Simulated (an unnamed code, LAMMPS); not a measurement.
# A ladder of settings on amorphous Si0.6Ge0.4 (161 atoms), part 2 of 2

Aim: see how far forces, energy and pressure of amorphous Si0.6Ge0.4 (161 atoms) move when the settings change, and what each change costs. A setting counts as converged where the r.m.s. difference of forces stays under 1 % of the r.m.s. force.

unnamed code; Kohn-Sham DFT, PBE, PAW (set soft_2), plane waves.

The cell: 97 Si and 64 Ge. The quench rate of 10 K/ps is orders of magnitude faster than experiment. The network of bonds at the start is that of the classical potential that made the cell. Only the Γ point is sampled, in a cell whose shortest periodic width is 15 Å.

So far. Step 4 (Functional r2SCAN (500 eV)): Forces differ from the reference by 93 meV/Å r.m.s., 12 % of their size; the pressure by -1.8 GPa. It took 2.1 min and 12 cycles; the reference's time can't be set against it, since the two runs asked for unlike analyses. Step 5 (Dispersion D4): Forces differ from the reference by 64 meV/Å r.m.s., 8.3 % of their size; the pressure by -1.9 GPa.

**6. Cutoff 600 eV**

A higher cutoff tests whether the basis of the reference is converged. It goes from 420 to 600 eV.

This step: Kohn-Sham DFT, PBE, PAW (set soft_2), plane waves (unnamed code).

Input file input.yaml:

```yaml
crystal:
  lattice:
    - [15.0171, 0.0, 0.0]
    - [0.0, 15.0171, 0.0]
    - [0.0, 0.0, 15.0171]
  atoms:
    [... the 161 atom lines of step 3 ...]
kpoints:
  mp_grid: { grid: [1, 1, 1] }
hamiltonian:
  xc: pbe
scf:
  occupations: { method: fermi_dirac, width: 0.05 }
output:
  forces: true
  stress: true
  populations: true
  dos:
    method: { smearing: { sigma: 0.08 } }
    de: 0.1
    projected: { site_lists: { Ge: [Ge], Si: [Si] } }
  eigenvalues: true
basis:
  ecutwfc: "600 eV"
```

Run with:

```
$ dft run input.yaml --threads 8 --pin off --max-ram 15872MiB --backend cpu --events-out ev --progress --plain --runs-dir out
```

Numbers of over 12 decimals in the logs are rounded to 6 here.

Output:

```text
[...]
Crystal: 161 atoms, lattice volume = 3386.556 Å³
Basis set: ecut = 600 eV, 112931 PW (Γ), exchange–correlation on 240×240×240 points (8 copies of the dense FFT grid, shifted against one another)
Bands: 803, of which v1, the nominal top of the filled ones, is band 642 counted from 1 (641 counted from 0)
Symmetry: 1 space group operations
[...]
k-points: 1
[...]
SCF iter   1: F=—  HF=-336497.924320 eV  |F-HF|=—  |Δ(HF+E_count)|=         —  Δρ=3.23e-3  dr2=1.46e0  ethr=1.77e-3  ⟨swp⟩=6.0  Hψ=3164  notcnv=0  defer=32
[...]
SCF iter  10: F=—  HF=-336497.734249 eV  |F-HF|=—  |Δ(HF+E_count)|=   9.59e-8  Δρ=1.34e-6  dr2=1.82e-7  ethr=7.75e-11  ⟨swp⟩=2.0  Hψ=942  notcnv=0  defer=107
SCF iter  11: F=-336497.734249 eV  HF=-336497.734249 eV  |F-HF|=1.89e-8  |Δ(HF+E_count)|=   1.44e-8  Δρ=5.72e-7  dr2=2.96e-8  ethr=7.79e-12  ⟨swp⟩=12.0  Hψ=3369  notcnv=0
SCF 1 converged in 11 iterations: F = -336497.734249 eV  dr2 = 2.96e-8
[...]
SCF converged after 11 iterations
Free energy (F): -336497.734249 eV
[...]
Internal energy: -336497.339779 eV  (E = F + TS)
E sigma→0 (E₀):  -336497.537014 eV
Entropy (-TS):   -0.394471 eV (-2.450 meV/atom)
Fermi energy:    7.319707 eV
[...]
Σ components = -336497.734249   (vs F -336497.734249, Δ=0.00e0)
--- Forces (eV/Å), atoms counted from 1 ---
  atom   1  Si    -0.39430800     2.29539455    -0.12673179
  atom   2  Si     0.68196038     1.04893911     0.13397451
  atom   3  Si    -0.02407622     0.26811657    -0.95992923
  atom   4  Si    -0.28380832     0.89699591     0.17654641
[...]
atom 161  Ge     0.12391865     1.82840554    -0.93574382
  max |Σ_I F_I| component: 4.33e-5 eV/Å
--- Stress (GPa, compression-positive) ---
        1.953870      -0.930671      -0.196214
       -0.930671       1.538071      -0.358825
       -0.196214      -0.358825       2.705423
  P = ⅓ Tr σ = 2.0658 GPa (20.658 kbar)
--- Band table (eV) ---
[...]
--- Löwdin populations: 161 sites ---
  site symbol       q [e]
     0     Si      3.8963
     1     Si      3.9681
     2     Si      3.9349
[...]
160     Ge     14.0102
  spilling = 0.004916 (of n_electrons = 1284.000000)
```

The job ended after 72 s (8 threads of Intel Xeon at 2.60GHz (Ice Lake), shared host; peak memory 9.3 GiB).

Forces differ from the reference by 0.075 meV/Å r.m.s., 0.0098 % of their size, well within a tolerance of 1 %; the energy by -0.60 meV/atom.

**7. Functional BLYP**

BLYP pairs Becke exchange with LYP correlation, a common choice for molecules and liquids; it tends to underbind solids.

This step: Kohn-Sham DFT, BLYP, PAW (set soft_2), plane waves (unnamed code).

input.yaml, the sections that differ from step 6:

```yaml
hamiltonian:
  xc: blyp
output:
  forces: true
  stress: true
  populations: true
  dos:
    method: { smearing: { sigma: 0.15 } }
    de: 0.1
    projected: { site_lists: { Ge: [Ge], Si: [Si] } }
  eigenvalues: true
# crystal, kpoints, scf: as in step 6
# basis: removed
```

Output:

```text
[...]
Crystal: 161 atoms, lattice volume = 3386.556 Å³
Basis set: ecut = 420 eV, 66299 PW (Γ), exchange–correlation on 216×216×216 points (8 copies of the dense FFT grid, shifted against one another)
Bands: 803, of which v1, the nominal top of the filled ones, is band 642 counted from 1 (641 counted from 0)
Symmetry: 1 space group operations
[...]
k-points: 1
[...]
SCF iter   1: F=—  HF=-337496.786462 eV  |F-HF|=—  |Δ(HF+E_count)|=         —  Δρ=7.67e-3  dr2=3.96e0  ethr=1.77e-3  ⟨swp⟩=6.0  Hψ=3159  notcnv=0  defer=29
[...]
SCF iter  10: F=—  HF=-337495.600474 eV  |F-HF|=—  |Δ(HF+E_count)|=   6.89e-8  Δρ=2.14e-6  dr2=3.71e-7  ethr=1.49e-10  ⟨swp⟩=2.0  Hψ=980  notcnv=0  defer=107
SCF iter  11: F=-337495.600473 eV  HF=-337495.600474 eV  |F-HF|=5.55e-8  |Δ(HF+E_count)|=   2.95e-8  Δρ=9.40e-7  dr2=8.47e-8  ethr=7.79e-12  ⟨swp⟩=12.0  Hψ=3665  notcnv=0
SCF 1 converged in 11 iterations: F = -337495.600473 eV  dr2 = 8.47e-8
[...]
SCF converged after 11 iterations
Free energy (F): -337495.600473 eV
[...]
Internal energy: -337495.228645 eV  (E = F + TS)
E sigma→0 (E₀):  -337495.414559 eV
Entropy (-TS):   -0.371828 eV (-2.309 meV/atom)
Fermi energy:    7.765752 eV
[...]
Σ components = -337495.600473   (vs F -337495.600473, Δ=0.00e0)
--- Forces (eV/Å), atoms counted from 1 ---
  atom   1  Si    -0.39324881     2.19327091    -0.17481276
  atom   2  Si     0.62454181     0.89303969     0.23290758
  atom   3  Si     0.09907380     0.28020952    -0.90327891
  atom   4  Si    -0.25305753     1.00639729     0.11395053
[...]
atom 161  Ge     0.15743927     1.86803854    -0.88441996
  max |Σ_I F_I| component: 5.84e-5 eV/Å
--- Stress (GPa, compression-positive) ---
        5.854661      -0.963599      -0.230487
       -0.963599       5.391856      -0.386973
       -0.230487      -0.386973       6.646363
  P = ⅓ Tr σ = 5.9643 GPa (59.643 kbar)
--- Band table (eV) ---
[...]
--- Löwdin populations: 161 sites ---
  site symbol       q [e]
     0     Si      3.8861
     1     Si      3.9663
     2     Si      3.9269
[...]
160     Ge     14.0185
  spilling = 0.004984 (of n_electrons = 1284.000000)
```

It took 46 s on 8 threads; peak memory 6.1 GiB; 5.7 min of CPU time.

Forces differ from the reference by 63 meV/Å r.m.s., 8.2 % of their size; the pressure by +3.9 GPa.

**8. Cost against change**

Each row is set against the plane-wave reference (Kohn-Sham DFT, PBE, PAW (set soft_2), plane waves; r.m.s. force component 0.769 eV/Å). Energies are set beside the reference only for runs with its functional, potentials and electron count. The program adds a Pulay correction for the finite basis to its stress, so pressure follows the cutoff otherwise than in a code without one. Times are for 8 threads of Intel Xeon at 2.60GHz (Ice Lake), shared host. The reference's time includes ELF and grids, which some other runs skip.

| run | Δ force, r.m.s. (meV/Å) | share of r.m.s. force (%) | Δ energy (meV/atom) | Δ pressure (GPa) | cycles | time | host memory (GiB) |
| --- | --- | --- | --- | --- | --- | --- | --- |
| reference | - | - | - | - | 11 | 52 s | 6.1 |
| functional r2SCAN (500 eV) | 93.3 | 12.1 | - | -1.81 | 12 | 2.1 min | 12 |
| dispersion D4 ‡ | 63.6 | 8.27 | - | -1.90 | 11 | 46 s | 6.1 |
| cutoff 600 eV | 0.075 | 0.0098 | -0.595 | -3.0e-4 | 11 | 72 s | 9.3 |
| functional BLYP | 63.2 | 8.21 | - | 3.90 | 11 | 46 s | 6.1 |

‡ The program warns that the dispersion model switches parameters near this geometry, so part of these differences may be an artefact.

**9. What the reference run shows**

With the settings judged, the reference run is read for its physics.

Neighbours are counted within 2.88 Å (Si-Si), 2.93 Å (Si-Ge), 2.93 Å (Ge-Ge).

Length of the force by element and coordination:

| element | coordination | atoms | mean length of the force (eV/Å) | spread | least | most |
| --- | --- | --- | --- | --- | --- | --- |
| Ge | all | 64 | 1.18 | 0.551 | 0.089 | 2.58 |
| Ge | 4 | 48 | 1.30 | 0.540 | 0.466 | 2.58 |
| Ge | 5 | 15 | 0.863 | 0.371 | 0.392 | 1.75 |
| Ge | 6 | 1 | 0.089 | 0 | 0.089 | 0.089 |
| Si | all | 97 | 1.20 | 0.622 | 0.192 | 3.26 |
| Si | 4 | 70 | 1.25 | 0.661 | 0.258 | 3.26 |
| Si | 5 | 25 | 1.09 | 0.496 | 0.192 | 2.55 |
| Si | 6 | 2 | 0.946 | 0.312 | 0.634 | 1.26 |

Löwdin charges by element and coordination (they lack the spilled electrons, 0.039 e an atom on average):

| element | coordination | atoms | mean charge (e) | spread | least | most |
| --- | --- | --- | --- | --- | --- | --- |
| Ge | all | 64 | -2.0e-4 | 0.0313 | -0.074 | 0.0811 |
| Ge | 4 | 48 | 0.0015 | 0.0272 | -0.074 | 0.0491 |
| Ge | 5 | 15 | -0.0081 | 0.0401 | -0.0579 | 0.0811 |
| Ge | 6 | 1 | 0.041 | 0 | 0.041 | 0.041 |
| Si | all | 97 | 0.0652 | 0.0315 | -0.005 | 0.174 |
| Si | 4 | 70 | 0.0655 | 0.0293 | -0.005 | 0.174 |
| Si | 5 | 25 | 0.0661 | 0.0373 | 0.003 | 0.133 |
| Si | 6 | 2 | 0.0403 | 0.0084 | 0.032 | 0.0487 |

Density of states as counts of states in windows of 1 eV (from the Fermi level), total and the larger projections:

| from (eV) | to (eV) | total | Si p | Ge p | Si s | Ge s |
| --- | --- | --- | --- | --- | --- | --- |
| -18 | -13 | 0.0 | 0.0 | 0.0 | 0.0 | 0.0 |
| -13 | -12 | 10.7 | 1.1 | 0.9 | 3.9 | 4.7 |
| -12 | -11 | 31.1 | 4.9 | 3.7 | 11.1 | 11.3 |
| -11 | -10 | 37.6 | 7.1 | 4.8 | 13.3 | 12.2 |
| -10 | -9 | 55.2 | 11.2 | 7.5 | 21.2 | 15.0 |
| -9 | -8 | 36.4 | 8.6 | 5.1 | 13.3 | 9.3 |
| -8 | -7 | 42.8 | 11.1 | 6.8 | 14.8 | 9.8 |
| -7 | -6 | 43.6 | 13.7 | 8.4 | 13.3 | 7.9 |
| -6 | -5 | 40.8 | 15.4 | 9.3 | 10.6 | 5.2 |
| -5 | -4 | 54.4 | 27.5 | 17.1 | 6.1 | 3.2 |
| -4 | -3 | 76.1 | 42.7 | 25.5 | 4.4 | 2.8 |
| -3 | -2 | 85.3 | 48.4 | 29.4 | 3.9 | 2.6 |
| -2 | -1 | 81.2 | 44.1 | 29.8 | 3.5 | 2.5 |
| -1 | 0 | 49.3 | 22.5 | 18.7 | 3.8 | 2.9 |
| 0 | 1 | 53.9 | 22.6 | 15.6 | 7.3 | 5.0 |
| 1 | 2 | 72.8 | 29.9 | 18.8 | 10.2 | 6.2 |
| 2 | 3 | 89.1 | 37.0 | 23.8 | 9.8 | 5.2 |

Between -25 and -18 eV lie 640 more states.

The levels nearest the highest filled one (over half full), pooled over k-points and spins:

| level less the highest filled one (eV) | occupation |
| --- | --- |
| -0.236 | 1.99 |
| -0.196 | 1.97 |
| -0.119 | 1.89 |
| -0.0864 | 1.79 |
| -0.0276 | 1.46 |
| 0 | 1.21 |
| 0.0385 | 0.832 |
| 0.0909 | 0.4 |
| 0.111 | 0.287 |
| 0.166 | 0.106 |
| 0.235 | 0.027 |
| 0.250 | 0.021 |

Valence density in the ac plane at fractional y = 0.297, with atoms of Si and Ge within 0.2 Å of it. It is the smooth field of the valence electrons, not physical close to the nuclei.

Ten steps, logarithmic in the rise over the least value, from '0' (0 e/Å³) to '9' (27 e/Å³), each cell a mean:
```
000001111110000000000111110001121110001110
000000000000000000000112110001121111111111
000000110000000000000112210001111122111111
000001343211111111000112110001111111111110
000013798322210111000011111000111000000000
000012575211111111000113542110000000000000
000001111100111111111126994210000000000000
000000110000000111111123552111000011110000
000011110000000011111111111111111123431000
001232110000000111110000001110121125642100
113697310000111111000000001111111112221111
222576311111111111000000000111100000111111
111122234322211111000000001100000000011111
100001279842111111000001222110000000011221
000001247631000000000113686310000000011111
000000111110000000000012686310000000111100
000000000000000111100001222100000012221100
000011110000001222210001111100000136852100
001111111000001233211111221111111236852111
112210111000001111111112221111111222222211
122111211000011110000111111011111110011110
111111221111111110000001000011221100001111
100011111111122110000000000011211000000111
000011111111111100000011100011211000000000
```
Columns run along a (15.0 Å), rows up along c (15.0 Å). Atoms in or near the plane, at fractional coordinates: Si at (0.18, 0.03), Si at (0.13, 0.18), Si at (0.34, 0.79), Si at (0.97, 0.13), Si at (0.69, 0.59), Ge at (0.10, 0.54), Ge at (0.58, 0.72), Ge at (0.20, 0.42), Ge at (0.17, 0.80), Ge at (0.60, 0.37).

Electrostatic potential energy in the ac plane at fractional y = 0.297, with atoms of Si and Ge within 0.2 Å of it. With pseudopotentials it is smooth inside the atoms' cores, unlike the true potential.

Ten even steps from '0' (-38 eV) to '9' (11 eV), each cell a mean:
```
999998766899999999999987899998888899998999
999999999999999999999988899998632368865679
999999999999999999999876689998400048864578
999997545799865689999877789999754579988899
999984101478400048999998889999999999999999
999986323588510158999975335899999999999999
999999888999987888889852003799999999999999
999999999999999987668875335899999998889999
999999899999999987668999888754689864357999
998656789999999998899999997300058853236899
985201489999887789999999998511268986678888
685312588998620268999999999888899999987323
588877754468631268999999999999999999985100
899998520137887899999998767899999999988656
999999632258999999999985212589999999988889
999999988899999999999985212589999999888899
999999999999999999999998767899999987678999
999988899999998755789999877899999842126899
998632368999998644689998766789998742125899
688400038999999877899877788888656887677644
168743478999988999999877899987435799997200
479998777898767899999999999998778999998521
899996200378877899999999999998788999999988
999986100279988999999988899987678999999999
```
Columns run along a (15.0 Å; values clipped at the 3rd and 97th percentile), rows up along c (15.0 Å). Atoms in or near the plane, at fractional coordinates: Si at (0.18, 0.03), Si at (0.13, 0.18), Si at (0.34, 0.79), Si at (0.97, 0.13), Si at (0.69, 0.59), Ge at (0.10, 0.54), Ge at (0.58, 0.72), Ge at (0.20, 0.42), Ge at (0.17, 0.80), Ge at (0.60, 0.37).

Mean Löwdin charges: Ge -0.00, Si +0.07 e (they miss 0.49 % of the electrons, so they add up to more than the cell's charge). Charges this small depend on the projection, at times even in sign.

**10. Distances and neighbours**

Bonds and neighbours are counted at the geometry of the runs.

Density 3.62 g/cm³, 21.03 Å³ an atom.

Pair distribution functions g(r), in bins of 0.2 Å:

| r (Å) | total | Si-Si | Si-Ge | Ge-Ge |
| --- | --- | --- | --- | --- |
| 2.10 | 0.07 | 0.18 | 0.00 | 0.00 |
| 2.30 | 1.85 | 2.60 | 1.45 | 1.35 |
| 2.50 | 3.31 | 3.12 | 3.44 | 3.42 |
| 2.70 | 0.67 | 0.41 | 0.67 | 1.30 |
| 2.90 | 0.05 | 0.03 | 0.08 | 0.00 |
| 3.10 | 0.21 | 0.15 | 0.23 | 0.28 |
| 3.30 | 0.44 | 0.37 | 0.49 | 0.47 |
| 3.50 | 0.91 | 0.60 | 0.97 | 1.49 |
| 3.70 | 1.53 | 1.48 | 1.50 | 1.72 |
| 3.90 | 1.64 | 1.76 | 1.62 | 1.43 |
| 4.10 | 1.62 | 1.77 | 1.60 | 1.34 |
| 4.30 | 1.22 | 1.48 | 1.09 | 1.00 |
| 4.50 | 0.89 | 1.01 | 0.81 | 0.88 |
| 4.70 | 0.76 | 0.74 | 0.82 | 0.63 |
| 4.90 | 0.81 | 0.74 | 0.88 | 0.76 |
| 5.10 | 0.77 | 0.73 | 0.83 | 0.66 |
| 5.30 | 0.87 | 0.64 | 0.96 | 1.13 |
| 5.50 | 0.90 | 0.93 | 0.93 | 0.78 |
| 5.70 | 0.96 | 0.98 | 0.89 | 1.11 |
| 5.90 | 1.28 | 1.35 | 1.21 | 1.34 |
| 6.10 | 1.09 | 1.06 | 1.16 | 0.95 |
| 6.30 | 0.93 | 0.91 | 0.94 | 0.94 |
| 6.50 | 0.91 | 1.00 | 0.82 | 0.96 |
| 6.70 | 0.95 | 0.87 | 0.96 | 1.13 |
| 6.90 | 1.07 | 1.11 | 1.09 | 0.88 |
| 7.10 | 1.04 | 1.06 | 1.06 | 0.92 |
| 7.30 | 1.03 | 0.96 | 1.06 | 1.07 |

Bonds by pair of elements; cutoffs follow the first minimum of g(r), held within bounds set by covalent radii, and pairs that aren't listed don't count as bonded:

| pair A-B | cutoff (Å) | bonds | mean length (Å) | spread (Å) | shortest (Å) | B about A | A about B |
| --- | --- | --- | --- | --- | --- | --- | --- |
| Si-Si | 2.88 | 129 | 2.43 | 0.114 | 2.14 | 2.66 | 2.66 |
| Si-Ge | 2.93 | 159 | 2.49 | 0.114 | 2.21 | 1.64 | 2.48 |
| Ge-Ge | 2.93 | 57 | 2.50 | 0.127 | 2.24 | 1.78 | 1.78 |

How many atoms have how many bonded neighbours:

| element | mean | 4 | 5 | 6 |
| --- | --- | --- | --- | --- |
| Ge | 4.27 | 48 | 15 | 1 |
| Si | 4.30 | 70 | 25 | 2 |

Rings of the network by King's shortest-path rule, up to 12 atoms, one path for each pair of neighbours; H, halogens, alkali and alkaline-earth atoms are left out, and the last column divides by all other atoms, bonded or not:

| ring size (atoms) | rings | per network atom |
| --- | --- | --- |
| 3 | 8 | 0.05 |
| 4 | 27 | 0.168 |
| 5 | 111 | 0.689 |
| 6 | 155 | 0.963 |
| 7 | 70 | 0.435 |
| 8 | 6 | 0.037 |

For some of the pairs, g(r) has its first main peak near 2.4 Å (Si-Si), 2.5 Å (Si-Ge) and 2.5 Å (Ge-Ge). By these cutoffs 75 % of Ge atoms have 4 and 72 % of Si atoms have 4 bonded neighbours. Rings of 6 atoms are the most common (41 % of those counted); sizes run from 3 to 8.

A closer look about Ge160, picked at random: 8 atoms, nearest first, numbered in the order of the input, with positions taken from that point.

| atom | x | y | z | distance (Å) | bonds | Löwdin charge (e) | Fx | Fy | Fz (eV/Å) |
| --- | --- | --- | --- | --- | --- | --- | --- | --- | --- |
| Ge160 | 0.00 | 0.00 | 0.00 | 0.00 | 4 | 0.01 | 0.43 | -0.34 | -0.48 |
| Si6 | -0.29 | 2.25 | 0.73 | 2.38 | 4 | 0.09 | 0.94 | 0.18 | -0.60 |
| Si89 | 1.31 | -0.83 | -1.88 | 2.44 | 4 | 0.06 | -0.82 | 0.21 | -0.43 |
| Ge103 | 1.72 | -0.76 | 1.68 | 2.52 | 4 | 0.00 | 0.41 | -0.40 | 0.02 |
| Ge133 | -2.13 | -1.32 | -0.40 | 2.54 | 4 | 0.01 | 0.88 | -0.17 | -1.52 |
| Si70 | -1.67 | -0.20 | 3.25 | 3.66 | 4 | 0.07 | -0.73 | -0.12 | 0.56 |
| Ge132 | 0.76 | -3.20 | -1.64 | 3.67 | 4 | -0.02 | 0.04 | 0.10 | -0.45 |
| Ge98 | -2.73 | -1.80 | 1.74 | 3.70 | 4 | 0.01 | -0.82 | 1.07 | 1.78 |

The column of bonds counts only the pairs Si-Si within 2.88 Å, Si-Ge within 2.93 Å, Ge-Ge within 2.93 Å; other neighbours, such as metal atoms beside each other in a compound, aren't counted, and periodic images can show an atom twice.

**11. What came out**

- free energy per atom: -2090.0474 eV/atom
- pressure: 2.066 GPa
- r.m.s. force component: 0.769 eV/Å
- wall time of the 5 DFT runs: 5.7 min

What this shows: Tightening the reference moves its forces by 0.0098 % with a cutoff of 600 eV, within the tolerance. No finished run tests a denser k-mesh on its own, so convergence there is open, and in a cell without a clear gap sampling can be the largest error. Dispersion D4 (8.3 %) is in doubt, since the dispersion model switches parameters near this geometry. Among the changes of functional, dispersion, potentials or spin set against this reference that can be judged, functional r2SCAN (500 eV) moves the forces most, by 93 meV/Å r.m.s. (12 %). Left aside here: dispersion D4 (64 meV/Å).

Counting bands leaves a spacing of only 0.038 eV (at Γ alone), which the smearing bridges: 8 levels are partly filled by over 2 %, so a gap, if any, is small at this level. By these cutoffs 75 % of Ge atoms have 4 and 72 % of Si atoms have 4 bonded neighbours.

What to keep in mind: The force components of 0.77 eV/Å r.m.s. reflect the temperature of the frame as well as the gap between the generating potential and DFT. The pressure of 2.1 GPa is that of one thermal frame, in which the classical model's bond lengths enter as well as the volume, without the kinetic term.

[Logs are printed without paths, hosts, clocks, repeated set-up lines and the standing remarks that a program may print on its own settings, such as how far it seeks lower states.]

[Hosts, paths, dates, database ids (printed as entryN), source tags and the programs' standing remarks are cut or masked in the printed files.]
